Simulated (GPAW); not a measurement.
# Ge chain with an Au atom bridging one bond: current against bias, fitted and tested on a withheld row

System: Ge chain with an Au atom bridging one bond, 10 Ge and 1 Au in the cell. Cell as run: a = 9.000, b = 9.000, c = 23.700 Å, angles 90.0, 90.0, 90.0°, 11 atoms. From the study “A Ge chain with an Au atom bridging one bond: transmission at several levels”.

Method: GPAW LCAO, PAW setups; Landauer transmission from Green's functions with principal layers (ASE), zero bias; GPAW LCAO, PAW setups; Landauer transmission from Green's functions with principal layers (ASE), zero bias (GPAW 26.7.0). Settings shared by all rows: DZP basis, PBE, grid spacing 0.2 Å, smearing width 0.1 eV, energies (-2, 2, 0.05) eV, broadening 0.0001 eV, 1×1×3 SCF mesh, 16 k-points along the leads, period 7.05 Å, temperature 77 K. The geometry was built from estimated bond lengths and not relaxed, so the numbers describe this model structure. The run had no spin polarisation, so a magnetic state, which chains and small molecules with open shells often have, wasn't tested. Spin-orbit coupling is left out, which matters for the heavy atoms here. The currents use the zero-bias T(E) throughout, which holds only while the bias is small against the distance to the nearest feature.

Current through one cell, from the zero-bias transmission. not self-consistent under bias; the bias window is split evenly.

The table, with one value held back:

| bias (V) | current (μA) |
| --- | --- |
| 0.1 | 19.4 |
| 0.2 | 38.8 |
| 0.5 | ? |
| 1 | 192.1 |
| 1.5 | 284.1 |
| 2 | 370.3 |

Q: What current should the row at bias = 0.5 V hold? Fit a suitable law to the other rows.

**Law.** With a transmission fixed at zero bias and a window split evenly, the current is odd in the bias: the first term is the conductance and the next ones follow the change of the transmission across the window. In symbols, I = c1 V + c3 V³ + c5 V⁵, with current in μA.

**Fit.** Least squares on 5 rows gives c1 = 194.06, c3 = -1.8701 and c5 = -0.089344.

| bias (V) | computed | fit | computed − fit |
| --- | --- | --- | --- |
| 0.1 | 19.4 | 19.40 | 0.00 |
| 0.2 | 38.8 | 38.80 | 0.00 |
| 1 | 192.1 | 192.10 | 0.00 |
| 1.5 | 284.1 | 284.10 | 0.00 |
| 2 | 370.3 | 370.30 | 0.00 |

In this fit the linear term is a conductance of 2.5 G₀ (G₀ = 77.48 μS).

**Prediction.** At bias = 0.5 V the law predicts 96.79 μA. The computed value is 96.7 μA, 0.09 below the prediction (0.1 % of it). The row lies between fitted rows, so this is an interpolation.

Cost of the run (GPAW, transmission, PBE, LCAO, Ge10Au, 11 atoms, k-mesh 1×1×3, basis dzp, transverse mesh 1×1): 23 s of wall time on 1 thread of Arm Neoverse V2, shared host.

[Hosts, paths, dates, database ids (printed as entryN), source tags and the programs' standing remarks are cut or masked in the printed files.]
